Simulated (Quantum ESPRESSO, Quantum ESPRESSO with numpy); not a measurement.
# Calculated records

```cif
data_gan
_symmetry_space_group_name_H-M 'F-43m'
_symmetry_Int_Tables_number 216
_cell_length_a 4.4959
_cell_length_b 4.4959
_cell_length_c 4.4959
_cell_angle_alpha 90.000
_cell_angle_beta 90.000
_cell_angle_gamma 90.000
_cell_volume 90.88
loop_
_atom_site_label
_atom_site_type_symbol
_atom_site_symmetry_multiplicity
_atom_site_Wyckoff_symbol
_atom_site_fract_x
_atom_site_fract_y
_atom_site_fract_z
_atom_site_occupancy
Ga1 Ga 4 a 0.00000 0.00000 0.00000 1
N1 N 4 c 0.25000 0.25000 0.25000 1
_calc_subject 'Band extrema and thermoelectric coefficients of GaN (3C polytype, cell built by hand)'
_calc_method 'DFT PBEsol, scalar-relativistic, plane waves, GBRV ultrasoft pseudopotentials'
_calc_program 'Quantum ESPRESSO 7.5 and Quantum ESPRESSO with numpy post-processing'
_calc_settings_of_one_run 'cutoff 45 Ry, 10×10×10 k-mesh, fixed occupations, SCF threshold 1.00e-11 Ry'
_calc_cost '6 runs, 26 s in all on 4 MPI ranks of Arm Neoverse V2, shared host (the runs of this entry)'
_calc_notes 'The valence top is 3-fold degenerate, so holes have several branches whose masses depend on direction. Spin–orbit coupling, left out here, would split a branch off, which lowers the hole density of states and the p-type Seebeck coefficient. Semilocal functionals usually give gaps that are too small, and light masses that are too light along with them. Spin–orbit coupling is left out, which can shift and split bands of the heavier elements. The cell was built by hand with ideal stacking and relaxed free-standing, without a substrate.'
_calc_gap '1.732 eV, direct'
_calc_valence_band_maximum 'Γ'
_calc_conduction_band_minimum 'Γ'
_calc_electron_masses_m '0.157, 0.157, 0.157'
_calc_hole_masses_along_100_from_the_top_branch_down_m '0.863, 0.863, 0.161'
_calc_hole_masses_along_111_from_the_top_branch_down_m '1.94, 1.94, 0.133'
_calc_seebeck_coefficient_at_300_k_p_type_1e19_cm_minus3_x_y_z '446, 446, 446 µV/K'
```

[Launcher and loader lines and one remark on files are left out of these logs.]

[Logs are printed without paths, hosts, clocks, repeated set-up lines and the standing remarks that a program may print on its own settings, such as how far it seeks lower states.]

[Hosts, paths, dates, database ids (printed as entryN), source tags and the programs' standing remarks are cut or masked in the printed files.]
